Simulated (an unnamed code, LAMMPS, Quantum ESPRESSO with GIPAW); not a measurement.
# Melt-quench, DFT and GIPAW on a model phosphate glass

Wanted: shifts and quadrupolar couplings for each kind of site, and the spectra that follow. The system is a phosphate glass of 22 atoms, P4Ba4O14.

### 1. Making the glass

A disordered network takes many picoseconds of dynamics to form, which is cheap only with a classical potential.

2 P2O5 and 4 BaO are placed at random in a cube, melted at 2200 K and cooled at 10 K/ps under a pair potential with partial charges, then annealed from 600 K and put through a short minimisation. The parameters are a working set for making starting structures, not a validated force field for this composition.

The input, glass.data:

```
glass

22 atoms
3 atom types

0 7.1400 xlo xhi
0 7.1400 ylo yhi
0 7.1400 zlo zhi

Masses

1 30.974 # P
2 137.327 # Ba
3 15.999 # O

Atoms # charge

1 1 3.0000 3.1604 3.8812 6.4768
2 1 3.0000 0.7326 6.5104 4.4604
3 1 3.0000 6.1484 5.9587 2.6326
4 1 3.0000 4.2511 6.4322 3.6100
5 2 1.2000 2.1581 3.7283 2.7200
6 2 1.2000 1.1424 0.8799 5.8599
7 2 1.2000 1.5359 2.1507 4.0041
8 2 1.2000 5.8889 2.5864 3.1619
9 3 -1.2000 0.1855 6.4205 1.2063
10 3 -1.2000 3.1419 0.1226 6.5557
11 3 -1.2000 1.3918 4.2130 0.0250
12 3 -1.2000 1.9661 6.2814 1.8958
13 3 -1.2000 3.7257 1.0908 2.2400
14 3 -1.2000 6.1062 1.7393 6.7433
15 3 -1.2000 7.1014 3.4118 4.6769
16 3 -1.2000 5.1245 6.7936 0.7885
17 3 -1.2000 0.6352 0.8504 2.8812
18 3 -1.2000 6.2911 6.0551 5.9432
19 3 -1.2000 0.9300 2.1725 0.0462
20 3 -1.2000 4.9581 3.8704 0.2791
21 3 -1.2000 5.7923 0.8186 3.5308
22 3 -1.2000 0.1746 4.6638 1.9801
```

The input, in.glass:

```
units metal
atom_style charge
boundary p p p
read_data glass.data
pair_style hybrid/overlay coul/dsf 0.25 8.0 pedone 5.5
pair_coeff * * coul/dsf
pair_coeff 1 1 pedone 0 1 1 20 # P-P
pair_coeff 1 2 pedone 0 1 1 20 # P-Ba
pair_coeff 1 3 pedone 0.831326 2.585833 1.80079 1 # P-O
pair_coeff 2 2 pedone 0 1 1 20 # Ba-Ba
pair_coeff 2 3 pedone 0.065011 1.547596 3.39341 5 # Ba-O
pair_coeff 3 3 pedone 0.042395 1.379316 3.618701 22 # O-O
neigh_modify every 1 delay 0 check yes one 4000
minimize 1e-6 1e-6 300 3000
reset_timestep 0
timestep 0.001
velocity all create 2200 1043 mom yes rot yes
thermo_style custom step temp pe press vol density
thermo 5000
fix 1 all nvt temp 2200 2200 0.1
run 20000
unfix 1
timestep 0.002
thermo 7916
dump 1 all custom 19000 quench.dump id type xs ys zs
dump_modify 1 sort id
fix 2 all nvt temp 2200 300 0.1
run 95000
unfix 2
undump 1
thermo 2500
fix 3 all npt temp 600 300 0.1 iso 1.0 1.0 1.0
run 15000
unfix 3
fix 4 all box/relax iso 0.0
minimize 1e-10 1e-8 2000 20000
write_dump all custom final.dump id type xs ys zs modify sort id
```

Run with:

```console
$ lmp -in in.glass -log none -nocite
```

Numbers of over 12 decimals in the logs are rounded to 6 here.

Output:

```text
LAMMPS
  orthogonal box = (0 0 0) to (7.14 7.14 7.14)
  22 atoms
   Step          Temp          E_pair         E_mol          TotEng         Press
         0   0             -149.42821      0             -149.42821      296096.79
        98   0             -376.21795      0             -376.21795      3210.3228
98 steps with 22 atoms
Minimization stats:
  Stopping criterion = linesearch alpha is zero
  Energy initial, next-to-last, final =
     -149.428211213532   -376.21795203058   -376.21795203058
   Step          Temp          PotEng         Press          Volume        Density
         0   2200          -376.21795      20734.235      363.99434      4.0929727
      5000   2454.112      -370.62605      544.98863      363.99434      4.0929727
     10000   2030.8312     -370.0098       20421.327      363.99434      4.0929727
     15000   2302.3916     -371.47724      30136.626      363.99434      4.0929727
     20000   2428.0529     -370.61069     -24698.018      363.99434      4.0929727
20000 steps with 22 atoms
   Step          Temp          PotEng         Press          Volume        Density
     20000   2428.0529     -370.61069     -24698.018      363.99434      4.0929727
     23748   1672.8091     -371.33215      52868.079      363.99434      4.0929727
     31664   1953.6933     -370.32106     -58204.603      363.99434      4.0929727
     39580   1935.4019     -370.41533      28875.533      363.99434      4.0929727
     47496   1242.2788     -373.1494       10568.248      363.99434      4.0929727
     55412   1593.6456     -371.3795       87561.167      363.99434      4.0929727
     63328   1591.3467     -372.64635     -17833.712      363.99434      4.0929727
     71244   1292.2832     -373.46683     -8294.2905      363.99434      4.0929727
     79160   1049.2374     -374.18441      2082.7925      363.99434      4.0929727
     87076   994.80868     -373.73579      50112.586      363.99434      4.0929727
     94992   628.62205     -375.11016     -14901.607      363.99434      4.0929727
    102908   590.96806     -375.11092     -25325.728      363.99434      4.0929727
    110824   415.54764     -375.44192      20144.12       363.99434      4.0929727
    115000   275.02892     -376.21655      10935.196      363.99434      4.0929727
95000 steps with 22 atoms
   Step          Temp          PotEng         Press          Volume        Density
    115000   275.02892     -376.21655      10935.196      363.99434      4.0929727
    117500   660.62358     -375.43774      13743.856      360.85404      4.1285915
    120000   497.3178      -375.10858      12347.274      371.13872      4.0141834
    122500   390.35626     -375.42275     -1650.115       363.49063      4.0986446
    125000   516.24006     -375.57758     -22983.072      368.56695      4.0421935
    127500   353.26535     -375.73223      10441.518      352.52097      4.2261852
    130000   288.62353     -376.14951     -20496.725      359.79239      4.1407739
15000 steps with 22 atoms
WARNING: Energy due to 1 extra global DOFs will be included in minimizer energies
   Step          Temp          PotEng         Press          Volume        Density
    130000   288.62353     -376.14951     -20496.725      359.79239      4.1407739
    130154   288.62353     -376.72496      2362.4348      351.92335      4.2333619
154 steps with 22 atoms
Minimization stats:
  Stopping criterion = energy tolerance
  Energy initial, next-to-last, final =
     -376.149514865872  -376.724963054413  -376.724963086544
```

### 2. DFT relaxation

Shieldings move by ppm for hundredths of an ångström, so the atoms must first be relaxed by DFT. Cell and atoms are free.

This step: DFT, PBE, plane waves, PAW, scalar-relativistic, relaxation; PAW set soft_1 (unnamed code).

The input, input.yaml:

```yaml
crystal:
  lattice:
    - [7.0601841353, 0.0, 0.0]
    - [0.0, 7.0601841353, 0.0]
    - [0.0, 0.0, 7.0601841353]
  atoms:
    - { symbol: P, position: [0.80442, 0.430849, 0.093109] }
    - { symbol: P, position: [0.056962, 0.940271, 0.770646] }
    - { symbol: P, position: [0.163307, 0.92242, 0.197178] }
    - { symbol: P, position: [0.623525, 0.927054, 0.682289] }
    - { symbol: Ba, position: [0.827334, 0.419637, 0.591939] }
    - { symbol: Ba, position: [0.648195, 0.906558, 0.204107] }
    - { symbol: Ba, position: [0.319056, 0.415702, 0.443494] }
    - { symbol: Ba, position: [0.303237, 0.401344, 0.970727] }
    - { symbol: O, position: [0.270027, 0.737561, 0.208345] }
    - { symbol: O, position: [0.582714, 0.101402, 0.563335] }
    - { symbol: O, position: [0.629888, 0.44281, 0.216259] }
    - { symbol: O, position: [0.508882, 0.927751, 0.860716] }
    - { symbol: O, position: [0.596645, 0.744351, 0.571872] }
    - { symbol: O, position: [0.822551, 0.609219, 0.976366] }
    - { symbol: O, position: [0.144445, 0.759621, 0.697042] }
    - { symbol: O, position: [0.294011, 0.090176, 0.219735] }
    - { symbol: O, position: [0.133003, 0.132438, 0.708902] }
    - { symbol: O, position: [0.081071, 0.938846, 0.99133] }
    - { symbol: O, position: [0.780971, 0.270264, 0.953992] }
    - { symbol: O, position: [0.976501, 0.404236, 0.217978] }
    - { symbol: O, position: [0.841005, 0.936407, 0.726939] }
    - { symbol: O, position: [0.998852, 0.930622, 0.332132] }
  symmetry: { detect: false }
kpoints:
  mp_grid: { grid: [2, 2, 2] }
scf:
  occupations: { method: fermi_dirac, width: 0.05 }
hamiltonian:
  xc: pbe
  pseudopotentials: { kind: paw, paw: { folder: soft_1 } }
output:
  forces: true
  stress: true
relax:
  f_tol: 0.04
  max_steps: 160
  escape_saddle: false
  cell: { stress_tol: 0.4, fix: [] }
```

Run with:

```console
$ dft run input.yaml --threads 4 --pin off --max-ram 14336MiB --backend cpu --events-out ev --progress --plain --runs-dir out
```

Output:

```text
Engine: dft, aarch64-unknown-linux-gnu
Pseudopotentials: kind: paw
Pseudopotential: P, paw, valence charge 5, recommended cutoff 420 eV (normal), soft_1/P.paw
Pseudopotential: Ba, paw, valence charge 10, recommended cutoff 420 eV (normal), soft_1/Ba.paw
Pseudopotential: O, paw, valence charge 6, recommended cutoff 420 eV (normal), soft_1/O.paw
Functional definition: PBE
  parameter kappa = 0.804
  parameter beta = 0.066725
  exchange = pbe_x(kappa = kappa, mu = beta*pi^2/3)
  correlation = pbe_c(beta = beta)
Crystal: 22 atoms, lattice volume = 351.923 Å³
Basis set: ecut = 420 eV, 6931 PW (Γ), exchange–correlation on 96×96×96 points (8 copies of the dense FFT grid, shifted against one another)
Bands: 94, of which v1, the nominal top of the filled ones, is band 72 counted from 1 (71 counted from 0)
Symmetry: 1 space group operations
k-points: 8
Non-local potential: P, projectors of the file, l = 0: 2, l = 1: 2, l = 2: 1
Non-local potential: Ba, projectors of the file, l = 0: 3, l = 1: 2, l = 2: 2, l = 3: 2
Non-local potential: O, projectors of the file, l = 0: 2, l = 1: 2, l = 2: 1
PAW form: soft (Blöchl's): semilocal exchange-correlation on the pseudo side does not see the compensation charge
PAW one-centre angular grid: P, 110 points (default); XC on 64 Gauss nodes
PAW one-centre angular grid: Ba, 194 points (default); XC on 64 Gauss nodes
PAW one-centre angular grid: O, 110 points (default); XC on 64 Gauss nodes
Initial density: superposition of atomic densities (chi_scale 0.1, normalization cell, long waves kept (reshape's long-wave potential 0.36 eV rms))
Initial wavefunctions: pseudopotential atomic-orbital guess
Functional: x = pbe(κ = 0.804, μ = 0.219515), c = pbe(β = 0.066725)
SCF iter   1: F=—  HF=-34798.724538 eV  |F-HF|=—  |Δ(HF+E_count)|=         —  Δρ=7.74e-2  dr2=7.33e1  ethr=3.10e-3  ⟨swp⟩=17.1  Hψ=5872  notcnv=0  defer=76
preconditioner: auto → Kerker (q_TF=auto, 2.351 Å⁻¹)  [metal: Δε(μ)=0.055 eV  Ē_g=11.863 eV  σ=0.050 eV  W_gap=0.27  n_scr=80 (ndim 8)  ℏωp=23.1 eV  f_vac=0.000  D(μ)=9.73/eV (n_scr^D=80)]
SCF iter   2: F=—  HF=-34791.408588 eV  |F-HF|=—  |Δ(HF+E_count)|=    7.32e0  Δρ=4.17e-2  dr2=2.21e1  ethr=3.10e-3  ⟨swp⟩=3.5  Hψ=1569  notcnv=0  defer=101
SCF iter   3: F=—  HF=-34787.277364 eV  |F-HF|=—  |Δ(HF+E_count)|=    4.13e0  Δρ=1.79e-2  dr2=4.18e0  ethr=3.10e-3  ⟨swp⟩=4.8  Hψ=1406  notcnv=0  defer=101
SCF iter   4: F=—  HF=-34786.472111 eV  |F-HF|=—  |Δ(HF+E_count)|=   8.05e-1  Δρ=1.15e-2  dr2=1.47e0  ethr=2.90e-3  ⟨swp⟩=3.4  Hψ=1217  notcnv=0  defer=113
SCF iter   5: F=—  HF=-34786.233910 eV  |F-HF|=—  |Δ(HF+E_count)|=   2.38e-1  Δρ=9.10e-3  dr2=7.67e-1  ethr=1.02e-3  ⟨swp⟩=3.4  Hψ=1113  notcnv=0  defer=113
SCF iter   6: F=—  HF=-34786.058653 eV  |F-HF|=—  |Δ(HF+E_count)|=   1.75e-1  Δρ=4.38e-3  dr2=2.33e-1  ethr=5.32e-4  ⟨swp⟩=3.9  Hψ=1350  notcnv=0  defer=119
SCF iter   7: F=—  HF=-34786.008277 eV  |F-HF|=—  |Δ(HF+E_count)|=   5.04e-2  Δρ=1.94e-3  dr2=6.25e-2  ethr=1.62e-4  ⟨swp⟩=4.0  Hψ=1276  notcnv=0  defer=120
SCF iter   8: F=—  HF=-34785.993478 eV  |F-HF|=—  |Δ(HF+E_count)|=   1.48e-2  Δρ=1.57e-3  dr2=1.56e-2  ethr=4.34e-5  ⟨swp⟩=3.8  Hψ=1275  notcnv=0  defer=123
SCF iter   9: F=—  HF=-34785.990491 eV  |F-HF|=—  |Δ(HF+E_count)|=   2.99e-3  Δρ=7.38e-4  dr2=3.26e-3  ethr=1.09e-5  ⟨swp⟩=3.1  Hψ=1136  notcnv=0  defer=123
SCF iter  10: F=—  HF=-34785.990004 eV  |F-HF|=—  |Δ(HF+E_count)|=   4.86e-4  Δρ=3.61e-4  dr2=8.62e-4  ethr=2.27e-6  ⟨swp⟩=3.0  Hψ=1240  notcnv=0  defer=122
SCF iter  11: F=—  HF=-34785.989935 eV  |F-HF|=—  |Δ(HF+E_count)|=   6.91e-5  Δρ=1.19e-4  dr2=2.28e-4  ethr=5.99e-7  ⟨swp⟩=2.0  Hψ=1136  notcnv=0  defer=122
SCF iter  12: F=—  HF=-34785.989895 eV  |F-HF|=—  |Δ(HF+E_count)|=   4.01e-5  Δρ=7.46e-5  dr2=4.62e-5  ethr=1.58e-7  ⟨swp⟩=2.0  Hψ=1020  notcnv=0  defer=122
[...]
SCF converged after 6 iterations
Free energy (F): -34790.402448 eV
Harris-Foulkes:  -34790.402448 eV  (|F-HF|=9.17e-10)
Internal energy: -34790.402448 eV  (E = F + TS)
E sigma→0 (E₀):  -34790.402448 eV
Fermi energy:    5.704271 eV
--- Per-component energies (eV) ---
  E_band       = -716.654019
  E_kinetic    = 3333.244638
  E_local      = -10385.838914  (includes V_loc(G=0)·N_el)
  E_nonlocal   = 1222.308632
  E_hartree    = 3989.321432
  E_xc         = -2103.145811
  E_vxc        = -2056.242900  (∫ρ·V_xc dr)
  E_paw        = -25294.043349  (= ΣΔE_a)
  E_vpaw       = -808.777652  (= ΣTr[D̂ρ^β])
  E_aug_tail   = 0.010854  (compensation charges beyond the density's cutoff)
  E_ewald      = -5552.259930
  E_smearing   = -0.000000  (= −TS)
  E_closure    = 0.000000  (closes the sum)
  Σ components = -34790.402448   (vs F -34790.402448, Δ=0.00e0)
--- Forces (eV/Å), atoms counted from 1 ---
  atom   1  P     -0.02421264    -0.02627942     0.01197795
  atom   2  P      0.03343095    -0.00021326     0.03000269
  atom   3  P     -0.01940771     0.03629301     0.00241802
  atom   4  P     -0.02728324     0.01876531    -0.00729858
  atom   5  Ba    -0.00736567    -0.00935955    -0.00121432
  atom   6  Ba    -0.00827948    -0.00393224    -0.00748538
  atom   7  Ba    -0.00252665     0.00025161    -0.00489232
  atom   8  Ba     0.00430757    -0.00297355    -0.00838519
  atom   9  O      0.00383742    -0.00479477     0.00733307
  atom  10  O      0.00444584     0.00417912    -0.00281646
  atom  11  O     -0.00088746     0.01414528    -0.00653948
  atom  12  O      0.01184861    -0.01393874    -0.00166447
  atom  13  O     -0.00312215    -0.00570059     0.00264927
  atom  14  O      0.01188324     0.00411180     0.00114566
[...]
atom  18  O      0.00495736    -0.00681113    -0.01360532
  atom  19  O      0.00958641     0.01043032     0.00569475
  atom  20  O      0.00873667     0.00974923     0.00030062
  atom  21  O      0.01203171    -0.01078476     0.00018510
  atom  22  O     -0.00186458    -0.00895320     0.00058840
  max |Σ_I F_I| component: 1.80e-5 eV/Å
--- Stress (GPa, compression-positive) ---
        0.368254       0.056386      -0.058632
        0.056385      -0.069062      -0.021439
       -0.058633      -0.021441      -0.028279
  P = ⅓ Tr σ = 0.0903 GPa (0.903 kbar)
--- Relaxed structure (97 steps of the walk, 80 accepted, 3 SCFs on fresh bases) ---
  F+E_penalty+E_count = -34790.40244824 eV   max|allowed force component| = 3.629e-2 eV/Å   (the final SCF, on the basis selected at the relaxed cell)
  cell:  # Å, volume = 426.6315 Å³
    - [8.180156, 0.021764, -0.907643]
    - [0.021764, 7.146749, -0.406943]
    - [-0.907643, -0.406943, 7.421312]
  atoms:
    - { symbol: P, position: [0.702972, 0.447821, 0.306263] }
    - { symbol: P, position: [0.023823, 1.000675, 0.691128] }
    - { symbol: P, position: [0.243308, 0.744061, -0.069454] }
    - { symbol: P, position: [0.660950, 0.982612, 0.722212] }
    - { symbol: Ba, position: [0.858414, 0.487548, 0.855718] }
    - { symbol: Ba, position: [0.681521, 0.888355, 0.235258] }
    - { symbol: Ba, position: [0.286542, 0.683177, 0.428713] }
    - { symbol: Ba, position: [0.390160, 0.292898, 0.966151] }
    - { symbol: O, position: [0.317034, 0.624901, -0.214504] }
    - { symbol: O, position: [0.637892, 0.185937, 0.799482] }
    - { symbol: O, position: [0.526296, 0.547098, 0.265578] }
    - { symbol: O, position: [0.704621, 0.846027, 0.868095] }
    - { symbol: O, position: [0.526090, 0.916605, 0.549716] }
    - { symbol: O, position: [0.811570, 0.545172, 1.195180] }
    - { symbol: O, position: [0.092576, 0.959241, 0.521008] }
    - { symbol: O, position: [0.349885, -0.087986, 0.036291] }
    - { symbol: O, position: [0.074077, 0.184264, 0.812535] }
    - { symbol: O, position: [0.063485, 0.827426, 0.816996] }
    - { symbol: O, position: [0.665884, 0.239566, 1.224392] }
    - { symbol: O, position: [0.785053, 0.473170, 0.512284] }
    - { symbol: O, position: [0.825326, 0.985220, 0.622513] }
    - { symbol: O, position: [1.179124, 0.615752, 0.052876] }
```

It took 7.3 min on 4 threads of Arm Neoverse V1, shared host; peak memory 1.3 GiB.

Relaxation path (22 of 100):

| step | energy less that of the first step (eV) | largest force component (eV/Å) | pressure (GPa) | volume (Å³) |
| --- | --- | --- | --- | --- |
| 1 | 0.0000 | 3.4190 | 3.13 | 351.92 |
| 6 | -2.5912 | 0.2958 | -0.57 | 339.49 |
| 10 | -2.8823 | 0.6101 | -0.02 | 340.25 |
| 15 | -3.0203 | 0.1323 | -0.02 | 345.76 |
| 20 | -3.0503 | 0.1511 | 0.07 | 349.84 |
| 25 | -3.1227 | 0.1943 | -0.10 | 371.51 |
| 29 | -3.2116 | 0.1560 | -0.09 | 376.44 |
| 34 | -3.2381 | 0.1320 | 0.07 | 377.20 |
| 39 | -3.2471 | 0.0782 | -0.14 | 377.54 |
| 43 | -3.2517 | 0.2762 | 0.08 | 380.78 |
| 48 | -3.2808 | 0.1650 | 0.00 | 382.45 |
| 53 | -3.5840 | 0.4665 | -0.02 | 379.39 |
| 58 | -3.8009 | 0.1252 | 0.05 | 382.00 |
| 62 | -3.8204 | 0.0933 | 0.09 | 381.48 |
| 67 | -4.1285 | 0.1690 | -0.07 | 391.45 |
| 72 | -4.1652 | 0.2465 | -0.29 | 400.35 |
| 76 | -4.2020 | 0.1448 | -0.20 | 403.04 |
| 81 | -4.2266 | 0.0630 | 0.00 | 403.56 |
| 86 | -4.3201 | 0.0766 | -0.04 | 411.84 |
| 91 | -4.3014 | 0.5175 | -0.30 | 424.07 |
| 95 | -4.3205 | 0.1189 | -0.04 | 427.51 |
| 100* | -4.4126 | 0.0363 | 0.09 | 426.63 |

Relaxation steps marked * repeat the geometry before them on a plane-wave basis chosen anew for their cell, so energy and pressure can jump there. Other such steps can lie between the rows shown. Relaxation steps 10, 16, 21, 28, 33, 35, 43, 47 and 9 more were tried and not accepted.

```
     cell as run  before   after   change
           a (Å)   7.060   8.230  +16.6 %
           b (Å)   7.060   7.158   +1.4 %
           c (Å)   7.060   7.488   +6.1 %
           α (°)   90.00   96.37   +7.1 %
           β (°)   90.00  103.29  +14.8 %
           γ (°)   90.00   89.32   -0.8 %
volume (Å³/atom)   16.00   19.39  +21.2 %
```

The atoms that moved most (Å, as changes of fractional coordinates times the final cell):

```csv
atom,dx,dy,dz,length
O22,1.721,-2.133,-2.108,3.458
O9,0.766,-0.632,-3.135,3.288
O20,-1.832,0.369,2.330,2.987
P3,0.893,-1.164,-1.979,2.463
O19,-1.188,-0.332,2.124,2.456
O15,-0.260,1.497,-1.341,2.026
P1,-1.023,0.032,1.667,1.956
Ba7,-0.247,1.917,-0.189,1.942
```

The relaxed structure:

```xyz
22
Lattice="8.1802 0.0218 -0.9076 0.0218 7.1467 -0.4069 -0.9076 -0.4069 7.4213" Properties=species:S:1:pos:R:3 pbc="T T T"
P     5.4822    3.0911    1.4526
P    -0.4106    6.8708    4.7002
P     2.0695    5.3512   -1.0391
P     4.7726    6.7430    4.3600
Ba    6.2559    3.1548    5.3730
Ba    5.3808    6.2679    0.7658
Ba    1.9697    4.7143    2.6435
Ba    2.3210    1.7086    6.6968
O     2.8017    4.5602   -2.1340
O     4.4965    1.0174    5.2786
O     4.0760    3.8134    1.2706
O     4.9944    5.7084    5.4586
O     3.8245    6.3385    3.2291
O     5.5658    3.4275    7.9113
O     0.3053    6.6454    3.3922
O     2.8273   -0.6360   -0.0124
O    -0.1275    0.9878    5.8879
O    -0.2042    5.5823    5.6688
O     4.3409    1.2284    8.3847
O     5.9672    3.1902    2.8967
O     6.2077    6.8058    3.4698
O     9.6108    4.4048   -0.9284
```

[end of part 1 of 3]

[Banner, clock, file and message-heading lines were taken out of the pw.x and gipaw.x logs.]

[Logs are printed without paths, hosts, clocks, repeated set-up lines and the standing remarks that a program may print on its own settings, such as how far it seeks lower states.]

[Hosts, paths, dates, database ids (printed as entryN), source tags and the programs' standing remarks are cut or masked in the printed files.]

[Where a shifted k mesh is named, it is that of the shielding runs; field gradients and relaxations by the unnamed code can have run on the unshifted mesh.]

[This study's Quantum ESPRESSO runs used a patched development version (8.0dev).]
